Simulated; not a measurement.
# Lattice dynamics of PbO (model cell, started as CsCl type)

How does PbO (model cell, started as CsCl type) vibrate, and is this structure a minimum?

Method: DFT LDA, scalar-relativistic, plane waves, PAW.

The structure was built from a prototype and need not be the compound's stable phase.

## 1. Starting point

It takes space group Pm-3m (No. 221, cubic). Conventional cell: a = 3.110 Å, b = 3.110 Å, c = 3.110 Å, α = 90.00°, β = 90.00°, γ = 90.00°. Nearest to Pb lie 8 O at 2.69 Å. Nearest to O lie 8 Pb at 2.69 Å. Farther neighbours and most contacts between anions are not listed.

Coordinates:

```cif
data_structure
_symmetry_space_group_name_H-M 'P 1'
_symmetry_Int_Tables_number 1
_cell_length_a 3.1103
_cell_length_b 3.1103
_cell_length_c 3.1103
_cell_angle_alpha 90.000
_cell_angle_beta 90.000
_cell_angle_gamma 90.000
_cell_volume 30.09
loop_
_atom_site_label
_atom_site_type_symbol
_atom_site_fract_x
_atom_site_fract_y
_atom_site_fract_z
_atom_site_occupancy
Pb1 Pb 0.00000 0.00000 0.00000 1
O2 O 0.50000 0.50000 0.50000 1
```

## 2. Bringing the structure to rest, k-mesh 8×8×8

The cell and atoms are relaxed, since residual forces and stress would shift the frequencies.

input.yaml reads:

```yaml
crystal:
  lattice:
    - [3.1103, 0.0, 0.0]
    - [0.0, 3.1103, 0.0]
    - [0.0, 0.0, 3.1103]
  atoms:
    - { symbol: Pb, position: [0.0, 0.0, 0.0] }
    - { symbol: O, position: [0.5, 0.5, 0.5] }
kpoints:
  mp_grid: { grid: [8, 8, 8] }
hamiltonian:
  xc: lda
scf:
  occupations: { method: gaussian, width: 0.02 }
output:
  forces: true
  stress: true
  eigenvalues: true
  write_density: true
  write_potential: true
  elf: true
  volumetric_format: npy
relax:
  adjacent_minimum: "off"
  f_tol: 0.005
  max_steps: 80
  cell: { stress_tol: 0.05 }
```

Launch:

```
dft run input.yaml --threads 4 --pin off --max-ram 7168MiB --backend cpu --events-out ev --progress --plain --runs-dir out
```

Numbers of over 12 decimals in the logs are rounded to 6 here.

Log:

```text
Engine: dft, aarch64-unknown-linux-gnu
Pseudopotentials: kind: paw
Pseudopotential: Pb, paw, valence charge 14, recommended cutoff 420 eV (normal), Pb.paw
Pseudopotential: O, paw, valence charge 6, recommended cutoff 420 eV (normal), O.paw
Functional definition: SPW92
  exchange = slater_x
  correlation = pw_c
Crystal: 2 atoms, lattice volume = 30.089 Å³
Basis set: ecut = 420 eV, 619 PW (Γ)
Bands: 14, of which v1, the nominal top of the filled ones, is band 10 counted from 1 (9 counted from 0)
Symmetry: 48 space group operations
Space group: Pm-3m (ITA 221), of the structure as read, at distance tolerance 3.1e-5 Å
k-points: 35 of 512
Non-local potential: Pb, projectors of the file, l = 0: 2, l = 1: 2, l = 2: 2, l = 3: 2
Non-local potential: O, projectors of the file, l = 0: 2, l = 1: 2, l = 2: 1
PAW form: soft (Blöchl's): semilocal exchange-correlation on the pseudo side does not see the compensation charge
PAW frozen core: Pb, regenerated for the run's functional, and the local potential with it (the file was generated under x = pbe(κ = 0.804, μ = 0.219515), c = pbe(β = 0.066725))
PAW frozen core: O, regenerated for the run's functional, and the local potential with it (the file was generated under x = pbe(κ = 0.804, μ = 0.219515), c = pbe(β = 0.066725))
PAW one-centre angular grid: Pb, 590 points (default); XC on 64 Gauss nodes
PAW one-centre angular grid: O, 110 points (default); XC on 64 Gauss nodes
Initial density: superposition of atomic densities (neutral atoms: chi_scale 0, normalization atom), corrected by the library's trained network
Initial wavefunctions: pseudopotential atomic-orbital guess
Functional: x = slater, c = lda
SCF iter   1: F=—  HF=-12156.379599 eV  |F-HF|=—  |Δ(HF+E_count)|=         —  Δρ=1.32e-2  dr2=4.83e-2  ethr=1.77e-3  ⟨swp⟩=6.4  Hψ=2908  notcnv=0
preconditioner: auto → none  [insulator: Δε(μ)=0.389 eV  Ē_g=18.089 eV  σ=0.020 eV  W_gap=1.00  n_scr=6 (ndim 8)  ℏωp=30.3 eV  f_vac=0.000  D(μ)=0.00/eV (n_scr^D=0)  ε∞_Penn≈3.8]
SCF iter   2: F=—  HF=-12156.368936 eV  |F-HF|=—  |Δ(HF+E_count)|=   1.07e-2  Δρ=4.48e-3  dr2=7.15e-3  ethr=2.42e-4  ⟨swp⟩=2.1  Hψ=916  notcnv=0
SCF iter   3: F=—  HF=-12156.367474 eV  |F-HF|=—  |Δ(HF+E_count)|=   1.46e-3  Δρ=7.49e-4  dr2=1.70e-4  ethr=3.58e-5  ⟨swp⟩=2.1  Hψ=643  notcnv=0
SCF iter   4: F=—  HF=-12156.367440 eV  |F-HF|=—  |Δ(HF+E_count)|=   3.39e-5  Δρ=1.10e-4  dr2=1.62e-6  ethr=8.51e-7  ⟨swp⟩=1.7  Hψ=528  notcnv=0
SCF iter   5: F=—  HF=-12156.367443 eV  |F-HF|=—  |Δ(HF+E_count)|=   2.29e-6  Δρ=1.77e-5  dr2=4.24e-8  ethr=8.12e-9  ⟨swp⟩=2.2  Hψ=638  notcnv=0
SCF iter   6: F=-12156.367443 eV  HF=-12156.367443 eV  |F-HF|=1.42e-10  |Δ(HF+E_count)|=   2.39e-8  Δρ=9.99e-7  dr2=1.92e-10  ethr=2.12e-10  ⟨swp⟩=6.7  Hψ=3259  notcnv=0
SCF 1 converged in 6 iterations: F = -12156.367443 eV  dr2 = 1.92e-10
  greatest PAW one-centre occupation: 0.982 electrons in one spin orbital (limit 2), on the Pb atom at site 0 (counted from 0), in its partial waves of l = 2
relax step   1: F+E_penalty+E_count = -12156.36744269 eV  Δ(F+E_penalty+E_count) = +0.000e0 eV  max|allowed force component| = 9.138e-30 eV/Å  Δτ_max = 0.0000 Å  P = +1.638 GPa  Ω = 30.089 Å³  (6 SCF iters, dr2 threshold 1.00e-7 eV, accepted)
Crystal: 2 atoms, lattice volume = 31.141 Å³
Initial density: handed on by an earlier stage of this run
Initial wavefunctions: those handed on with the density
iter 1 solved again at ethr=9.39e-6 eV; its pass at ethr=3.10e-3 eV (dr2=1.88e-3 eV) is discarded
SCF iter   1: F=—  HF=-12156.360440 eV  |F-HF|=—  |Δ(HF+E_count)|=         —  Δρ=2.70e-3  dr2=1.82e-3  ethr=9.39e-6  ⟨swp⟩=1.5  Hψ=3651  notcnv=0
preconditioner: auto → none  [insulator: Δε(μ)=0.427 eV  Ē_g=17.930 eV  σ=0.020 eV  W_gap=1.00  n_scr=6 (ndim 8)  ℏωp=29.8 eV  f_vac=0.000  D(μ)=0.00/eV (n_scr^D=0)  ε∞_Penn≈3.8]
SCF iter   2: F=—  HF=-12156.360128 eV  |F-HF|=—  |Δ(HF+E_count)|=   3.12e-4  Δρ=8.89e-4  dr2=2.35e-4  ethr=9.12e-6  ⟨swp⟩=2.0  Hψ=601  notcnv=0
SCF iter   3: F=—  HF=-12156.360091 eV  |F-HF|=—  |Δ(HF+E_count)|=   3.70e-5  Δρ=9.52e-5  dr2=2.59e-6  ethr=1.18e-6  ⟨swp⟩=2.1  Hψ=599  notcnv=0
SCF iter   4: F=—  HF=-12156.360094 eV  |F-HF|=—  |Δ(HF+E_count)|=   2.70e-6  Δρ=1.91e-5  dr2=1.48e-7  ethr=1.29e-8  ⟨swp⟩=2.7  Hψ=809  notcnv=0
iter 5 did not close the SCF: its close was put off for the readings that it lacked (scf_convergence_deferred on its scf_iter line)
SCF iter   5: F=-12156.360094 eV  HF=-12156.360094 eV  |F-HF|=5.57e-10  |Δ(HF+E_count)|=   3.24e-8  Δρ=4.75e-6  dr2=2.90e-9  ethr=7.41e-10  ⟨swp⟩=2.5  Hψ=832  notcnv=0
SCF iter   6: F=-12156.360094 eV  HF=-12156.360094 eV  |F-HF|=7.28e-12  |Δ(HF+E_count)|=  7.09e-10  Δρ=2.96e-7  dr2=9.10e-12  ethr=1.45e-11  ⟨swp⟩=6.0  Hψ=2904  notcnv=0
SCF 2 converged in 6 iterations: F = -12156.360094 eV  dr2 = 9.10e-12
relax step   2: F+E_penalty+E_count = -12156.36009393 eV  Δ(F+E_penalty+E_count) = +7.349e-3 eV  max|allowed force component| = 2.268e-30 eV/Å  Δτ_max = 0.0000 Å  P = -2.615 GPa  Ω = 31.141 Å³  energy of the carried Pulay correction = -3.715e-3 eV  (6 SCF iters, dr2 threshold 2.00e-7 eV, rejected (line search))
Crystal: 2 atoms, lattice volume = 30.486 Å³
iter 1 solved again at ethr=3.36e-6 eV; its pass at ethr=3.10e-3 eV (dr2=6.73e-4 eV) is discarded
SCF iter   1: F=—  HF=-12156.368084 eV  |F-HF|=—  |Δ(HF+E_count)|=         —  Δρ=1.61e-3  dr2=6.21e-4  ethr=3.36e-6  ⟨swp⟩=2.1  Hψ=3646  notcnv=0
preconditioner: auto → none  [insulator: Δε(μ)=0.434 eV  Ē_g=18.066 eV  σ=0.020 eV  W_gap=1.00  n_scr=6 (ndim 8)  ℏωp=30.1 eV  f_vac=0.000  D(μ)=0.00/eV (n_scr^D=0)  ε∞_Penn≈3.8]
SCF iter   2: F=—  HF=-12156.367976 eV  |F-HF|=—  |Δ(HF+E_count)|=   1.08e-4  Δρ=5.13e-4  dr2=7.50e-5  ethr=3.10e-6  ⟨swp⟩=1.7  Hψ=570  notcnv=0
SCF iter   3: F=—  HF=-12156.367963 eV  |F-HF|=—  |Δ(HF+E_count)|=   1.32e-5  Δρ=6.21e-5  dr2=1.28e-6  ethr=3.75e-7  ⟨swp⟩=1.9  Hψ=556  notcnv=0
SCF iter   4: F=—  HF=-12156.367960 eV  |F-HF|=—  |Δ(HF+E_count)|=   2.54e-6  Δρ=1.03e-5  dr2=3.88e-8  ethr=6.40e-9  ⟨swp⟩=2.5  Hψ=770  notcnv=0
SCF iter   5: F=—  HF=-12156.367960 eV  |F-HF|=—  |Δ(HF+E_count)|=   1.09e-8  Δρ=3.54e-6  dr2=1.59e-9  ethr=1.94e-10  ⟨swp⟩=2.3  Hψ=807  notcnv=0
SCF iter   6: F=—  HF=-12156.367960 eV  |F-HF|=—  |Δ(HF+E_count)|=  3.75e-10  Δρ=4.95e-7  dr2=3.67e-11  ethr=7.95e-12  ⟨swp⟩=2.2  Hψ=820  notcnv=0
SCF iter   7: F=-12156.367960 eV  HF=-12156.367960 eV  |F-HF|=3.64e-12  |Δ(HF+E_count)|=  7.28e-12  Δρ=3.35e-8  dr2=1.74e-13  ethr=1.00e-12  ⟨swp⟩=6.2  Hψ=2317  notcnv=0
SCF 3 converged in 7 iterations: F = -12156.367960 eV  dr2 = 1.74e-13
relax step   3: F+E_penalty+E_count = -12156.36796013 eV  Δ(F+E_penalty+E_count) = -5.174e-4 eV  max|allowed force component| = 3.353e-30 eV/Å  Δτ_max = 0.0000 Å  P = -0.057 GPa  Ω = 30.486 Å³  energy of the carried Pulay correction = -1.415e-3 eV  (7 SCF iters, accepted)
[...]
relax step   4: F+E_penalty+E_count = -12156.36801038 eV  Δ(F+E_penalty+E_count) = -5.025e-5 eV  max|allowed force component| = 1.874e-30 eV/Å  Δτ_max = 0.0000 Å  P = -0.001 GPa  Ω = 30.472 Å³  energy of the carried Pulay correction = -1.368e-3 eV  (7 SCF iters, accepted)
[...]
relax step   5: F+E_penalty+E_count = -12156.36950215 eV  Δ(F+E_penalty+E_count) = -1.492e-3 eV  max|allowed force component| = 1.643e-30 eV/Å  Δτ_max = 0.0000 Å  P = +0.071 GPa  Ω = 30.472 Å³  stress off target by 7.06e-2 GPa  SCF on the basis re-selected at this cell (its energy is not comparable with the rows above)  (6 SCF iters)
[...]
relax step   6: F+E_penalty+E_count = -12156.36944567 eV  Δ(F+E_penalty+E_count) = +5.648e-5 eV  max|allowed force component| = 3.813e-30 eV/Å  Δτ_max = 0.0000 Å  P = +0.002 GPa  Ω = 30.489 Å³  energy of the carried Pulay correction = -6.034e-5 eV  (7 SCF iters, accepted)
iter 1 solved again at ethr=7.05e-8 eV; its pass at ethr=3.10e-3 eV (dr2=1.41e-5 eV) is discarded
SCF iter   1: F=—  HF=-12156.369480 eV  |F-HF|=—  |Δ(HF+E_count)|=         —  Δρ=7.04e-5  dr2=3.12e-8  ethr=7.05e-8  ⟨swp⟩=3.2  Hψ=4429  notcnv=0
SCF iter   2: F=—  HF=-12156.369477 eV  |F-HF|=—  |Δ(HF+E_count)|=   2.80e-6  Δρ=3.52e-5  dr2=7.85e-9  ethr=1.56e-10  ⟨swp⟩=1.9  Hψ=745  notcnv=0
SCF iter   3: F=—  HF=-12156.369477 eV  |F-HF|=—  |Δ(HF+E_count)|=   2.40e-7  Δρ=9.27e-7  dr2=1.74e-10  ethr=3.92e-11  ⟨swp⟩=1.0  Hψ=490  notcnv=0
iter 4 did not close the SCF: its close was put off for the readings that it lacked (scf_convergence_deferred on its scf_iter line)
SCF iter   4: F=-12156.369477 eV  HF=-12156.369477 eV  |F-HF|=2.18e-11  |Δ(HF+E_count)|=  4.37e-11  Δρ=2.97e-7  dr2=1.85e-11  ethr=1.00e-12  ⟨swp⟩=2.3  Hψ=701  notcnv=0
iter 5 did not close the SCF: its close was put off for the readings that it lacked (scf_convergence_deferred on its scf_iter line)
SCF iter   5: F=-12156.369477 eV  HF=-12156.369477 eV  |F-HF|=1.82e-12  |Δ(HF+E_count)|=  3.64e-12  Δρ=8.17e-8  dr2=1.54e-12  ethr=1.00e-12  ⟨swp⟩=1.0  Hψ=490  notcnv=0
iter 6 did not close the SCF: its close was put off for the readings that it lacked (scf_convergence_deferred on its scf_iter line)
SCF iter   6: F=-12156.369477 eV  HF=-12156.369477 eV  |F-HF|=3.64e-12  |Δ(HF+E_count)|=    0.00e0  Δρ=1.20e-8  dr2=3.71e-14  ethr=1.00e-12  ⟨swp⟩=1.0  Hψ=491  notcnv=0
iter 7 did not close the SCF: its close was put off for the readings that it lacked (scf_convergence_deferred on its scf_iter line)
SCF iter   7: F=-12156.369477 eV  HF=-12156.369477 eV  |F-HF|=7.28e-12  |Δ(HF+E_count)|=  3.64e-12  Δρ=8.18e-10  dr2=1.31e-16  ethr=1.00e-12  ⟨swp⟩=1.0  Hψ=490  notcnv=0
SCF iter   8: F=-12156.369477 eV  HF=-12156.369477 eV  |F-HF|=7.28e-12  |Δ(HF+E_count)|=  1.09e-11  Δρ=6.54e-10  dr2=8.96e-17  ethr=1.00e-12  ⟨swp⟩=3.1  Hψ=1677  notcnv=0
SCF 7 converged in 8 iterations: F = -12156.369477 eV  dr2 = 8.96e-17
relax step   7: F+E_penalty+E_count = -12156.36947716 eV  Δ(F+E_penalty+E_count) = -3.149e-5 eV  max|allowed force component| = 1.775e-30 eV/Å  Δτ_max = 0.0000 Å  P = +0.004 GPa  Ω = 30.489 Å³  stress off target by 3.53e-3 GPa  SCF on the basis re-selected at this cell (its energy is not comparable with the rows above)  (8 SCF iters)
basis re-selected at this cell: Δ(F+E_penalty+E_count) = -3.149e-5 eV, ΔP = +0.002 GPa vs the last step (what re-selecting the basis moved, of the pressure what is left beyond the Pulay correction that the steps carried, after the strain that the cell walked since its last selection, with what the two solves' SCF thresholds leave and, on support functions, any second-order correction that the steps lacked; it is no m [...]
SCF converged after 8 iterations
Free energy (F): -12156.369477 eV
Harris-Foulkes:  -12156.369477 eV  (|F-HF|=7.28e-12)
Internal energy: -12156.369477 eV  (E = F + TS)
E sigma→0 (E₀):  -12156.369477 eV
Fermi energy:    12.195321 eV
--- Per-component energies (eV) ---
  E_band       = 15.789276
  E_kinetic    = 461.275116
  E_local      = -1056.578078  (includes V_loc(G=0)·N_el)
  E_nonlocal   = 404.195479
  E_hartree    = 401.618490
  E_xc         = -293.195429
  E_vxc        = -228.571374  (∫ρ·V_xc dr)
  E_paw        = -10246.164063  (= ΣΔE_a)
  E_vpaw       = -367.771306  (= ΣTr[D̂ρ^β])
  E_aug_tail   = 0.002458  (compensation charges beyond the density's cutoff)
  E_ewald      = -1827.542658
  E_core_change = 0.019208  (= ΣΔE_core)
  E_smearing   = -0.000000  (= −TS)
  E_closure    = 0.000000  (closes the sum)
  Σ components = -12156.369477   (vs F -12156.369477, Δ=0.00e0)
--- Forces (eV/Å), atoms counted from 1 ---
  atom   1  Pb    -0.00000000    -0.00000000    -0.00000000
  atom   2  O     -0.00000000    -0.00000000     0.00000000
  max |Σ_I F_I| component: 4.14e-30 eV/Å
--- Stress (GPa, compression-positive) ---
        0.003525       0.000000      -0.000000
        0.000000       0.003525       0.000000
       -0.000000       0.000000       0.003525
  P = ⅓ Tr σ = 0.0035 GPa (0.035 kbar)
--- Band table (eV; the first three rows and the last of 35) ---
  k-point 0: bands = [... 6 lower, 3.6715, 9.9694, 9.9694, 9.9694, 20.9784, 20.9784, 20.9784, 21.8786]
  k-point 1: bands = [... 6 lower, 3.5083, 10.0209, 10.0935, 10.0935, 18.7548, 20.8810, 20.8810, 21.9700]
  k-point 2: bands = [... 6 lower, 3.1112, 10.2463, 10.4037, 10.4037, 16.0979, 20.5856, 20.5856, 22.2360]
  k-point 34: bands = [... 6 lower, 8.9193, 9.5451, 9.5451, 9.5451, 12.5588, 12.5588, 12.5588, 25.6895]
--- Relaxed structure (5 steps of the walk, 4 accepted, 2 SCFs on fresh bases) ---
  F+E_penalty+E_count = -12156.36947716 eV   max|allowed force component| = 1.775e-30 eV/Å   (the final SCF, on the basis selected at the relaxed cell)
  cell:  # Å, volume = 30.4892 Å³
    - [3.124033, 0, 0]
    - [0, 3.124033, 0.0]
    - [0, 0.0, 3.124033]
  atoms:
    - { symbol: Pb, position: [0, 0, 0] }
    - { symbol: O, position: [0.5, 0.5, 0.5] }
```

It took 2.4 s on 4 threads of Arm Neoverse V2, shared host; peak memory 0.32 GiB.

Step by step:

```csv
step,energy less that of the first step (eV),largest force component (eV/Å),pressure (GPa),volume (Å³)
1,0.0000,0.0000,1.64,30.09
2,0.0073,0.0000,-2.62,31.14
3,-0.0005,0.0000,-0.06,30.49
4,-0.0006,0.0000,0.00,30.47
5*,-0.0021,0.0000,0.07,30.47
6,-0.0020,0.0000,0.00,30.49
7*,-0.0020,0.0000,0.00,30.49
```

Relaxation steps marked * repeat the geometry before them on a plane-wave basis chosen anew for their cell, so energy and pressure can jump there. Relaxation step 2 was tried and not accepted.

The run keeps the 48 symmetry operations that it works with, so distortions that break them were not tested.

```csv
"conventional cell, symmetrised",before,after,change
a (Å),3.110,3.124,+0.4 %
b (Å),3.110,3.124,+0.4 %
c (Å),3.110,3.124,+0.4 %
volume (Å³/atom),15.04,15.24,+1.3 %
```

The relaxed structure:

```xyz
2
Lattice="3.1240 0.0000 0.0000 0.0000 3.1240 0.0000 0.0000 0.0000 3.1240" Properties=species:S:1:pos:R:3 pbc="T T T"
Pb    0.0000    0.0000    0.0000
O     1.5620    1.5620    1.5620
```

This step gave:

```
pressure           : 0.003525 GPa
gap on the k-mesh  : 0.4357 eV
volume per atom    : 15.24 Å³
direct gap on mesh : 0.8216 eV
```

Electrostatic potential energy in the ac plane at fractional y = 0.500, with atoms of O within 0.2 Å of it. With pseudopotentials it is smooth inside the atoms' cores, unlike the true potential.

Ten even steps from '0' (-35 eV) to '9' (17 eV):
```
8899999999999998
9999999999999999
9999999999999999
9999999999999999
9999997545799999
9999973212379999
9999952000259999
9999941000149999
9999952000259999
9999973212379999
9999997545799999
9999999999999999
9999999999999999
9999999999999999
8899999999999998
8899999999999998
```
Columns run along a (3.1 Å; values clipped at the 3rd and 97th percentile), rows up along c (3.1 Å). Atoms in or near the plane, at fractional coordinates: O at (0.50, 0.50).

ELF in the ac plane at fractional y = 0.500, with atoms of O within 0.2 Å of it. It is the smooth field of the valence electrons, not physical close to the nuclei.

Ten even steps from '_' (0.05) to '@' (0.82):
```
________________________________
____________..::::::..__________
________..--==******==--..______
______..--**%%@@@@@@%%**--..____
______--**%%@@@@@@@@@@%%**--____
____..==%%@@@@@@%%@@@@@@%%==..__
____::**@@@@@@**++**@@@@@@**::__
____::**@@@@%%++::++%%@@@@**::__
____::**@@@@@@**++**@@@@@@**::__
____..==%%@@@@@@%%@@@@@@%%==..__
______--**%%@@@@@@@@@@%%**--____
______..--**%%@@@@@@%%**--..____
________..--==******==--..______
____________..::::::..__________
________________________________
________________________________
```
Columns run along a (3.1 Å), rows up along c (3.1 Å). Atoms in or near the plane, at fractional coordinates: O at (0.50, 0.50).

Valence density in the ac plane at fractional y = 0.500, with atoms of O within 0.2 Å of it. It is the smooth field of the valence electrons, not physical close to the nuclei.

Ten even steps from '_' (0.1 e/Å³) to '@' (7.6 e/Å³):
```
________________________________
________________________________
________________________________
________________________________
____________..::::::..__________
__________..::==++==::..________
__________::==##%%##==::________
__________::++%%@@%%++::________
__________::==##%%##==::________
__________..::==++==::..________
____________..::::::..__________
________________________________
________________________________
________________________________
________________________________
________________________________
```
Columns run along a (3.1 Å), rows up along c (3.1 Å). Atoms in or near the plane, at fractional coordinates: O at (0.50, 0.50).

In this step the volume went from 15.04 to 15.24 Å³/atom.

## 3. Bringing the structure to rest, k-mesh 10×10×10

The relaxation is repeated from its end, on the mesh and smearing that suit the cell and gap now reached.

input.yaml, the sections that differ from step 2:

```yaml
crystal:
  lattice:
    - [3.1240326287, 0.0, 0.0]
    - [0.0, 3.1240326287, 0.0]
    - [0.0, 0.0, 3.1240326287]
  atoms:
    - { symbol: Pb, position: [0.0, 0.0, 0.0] }
    - { symbol: O, position: [0.5, 0.5, 0.5] }
kpoints:
  mp_grid: { grid: [10, 10, 10] }
output:
  forces: true
  stress: true
  eigenvalues: true
# hamiltonian, scf, relax: as in step 2
```

Log:

```text
[...]
Crystal: 2 atoms, lattice volume = 30.489 Å³
Basis set: ecut = 420 eV, 619 PW (Γ)
Bands: 14, of which v1, the nominal top of the filled ones, is band 10 counted from 1 (9 counted from 0)
Symmetry: 48 space group operations
[...]
k-points: 56 of 1000
[...]
k-point 55: bands = [... 6 lower, 8.9187, 9.5479, 9.5479, 9.5479, 12.5585, 12.5585, 12.5585, 25.6910]
--- Relaxed structure (1 steps of the walk, 1 accepted, 1 SCFs on fresh bases) ---
[...]
cell:  # Å, volume = 30.4892 Å³
    - [3.1240326287, 0.0, 0.0]
    - [0.0, 3.1240326287, 0.0]
    - [0.0, 0.0, 3.1240326287]
  atoms:
    - { symbol: Pb, position: [0.0, 0.0, 0.0] }
    - { symbol: O, position: [0.5, 0.5, 0.5] }
[key lines of the parts left out:]
SCF converged after 7 iterations
Free energy (F): -12156.368260 eV
Fermi energy:    12.277643 eV
P = ⅓ Tr σ = 0.0164 GPa (0.164 kbar)
```

It took 1 s on 4 threads; peak memory 0.33 GiB.

Little changed from the start: no atom moved by 0.005 Å and no cell edge by 0.1 %.

This step gave:

| Quantity | Value |
| --- | --- |
| pressure | 0.01640 GPa |
| gap on the k-mesh | 0.2773 eV |
| direct gap on mesh | 0.3612 eV |

In this step the volume went from 15.24 to 15.24 Å³/atom.

## 4. Relaxing to small forces for the phonons

Phonons need a cell at rest on their own settings, so the relaxation is repeated with tight tolerances on forces and stress on the k mesh and occupations of the first response run.

input.yaml, the sections that differ from step 3:

```yaml
kpoints:
  mp_grid: { grid: [12, 12, 12] }
scf:
  occupations: { method: fixed }
relax:
  adjacent_minimum: "off"
  f_tol: 0.001
  max_steps: 60
  cell: { stress_tol: 0.01 }
# crystal, hamiltonian, output: as in step 3
```

Log:

```text
[...]
Crystal: 2 atoms, lattice volume = 30.489 Å³
Basis set: ecut = 420 eV, 619 PW (Γ)
Bands: 14, of which v1, the nominal top of the filled ones, is band 10 counted from 1 (9 counted from 0)
Symmetry: 48 space group operations
[...]
k-points: 84 of 1728
[...]
k-point 83: bands = [... 6 lower, 8.9149, 9.5469, 9.5469, 9.5469, 12.5560, 12.5560, 12.5560, 25.6877]
--- Relaxed structure (3 steps of the walk, 2 accepted, 1 SCFs on fresh bases) ---
[...]
cell:  # Å, volume = 30.4935 Å³
    - [3.124178, 0, 0]
    - [0, 3.124178, 0.0]
    - [0, 0.0, 3.124178]
  atoms:
    - { symbol: Pb, position: [0.0, 0, 0] }
    - { symbol: O, position: [0.5, 0.5, 0.5] }
[key lines of the parts left out:]
SCF converged after 5 iterations
Free energy (F): -12156.367764 eV
Fermi energy:    12.221645 eV
P = ⅓ Tr σ = 0.0007 GPa (0.007 kbar)
```

Wall time 2.3 s (4 threads); peak memory 0.34 GiB.

Little changed from the start: no atom moved by 0.005 Å and no cell edge by 0.1 %.

This step gave:

```yaml
pressure: 6.57e-4 GPa
gap_on_the_k_mesh: 0.07584 eV
volume_per_atom: 15.25 Å³
direct_gap_on_mesh: 0.07584 eV
```

The forces vanish by symmetry and the pressure is 0.001 GPa, within the tolerances set. The cell now holds 15.25 Å³/atom.

[end of part 1 of 2]

[Logs are printed without paths, hosts, clocks, repeated set-up lines and the standing remarks that a program may print on its own settings, such as how far it seeks lower states.]

[Hosts, paths, dates, database ids (printed as entryN), source tags and the programs' standing remarks are cut or masked in the printed files.]
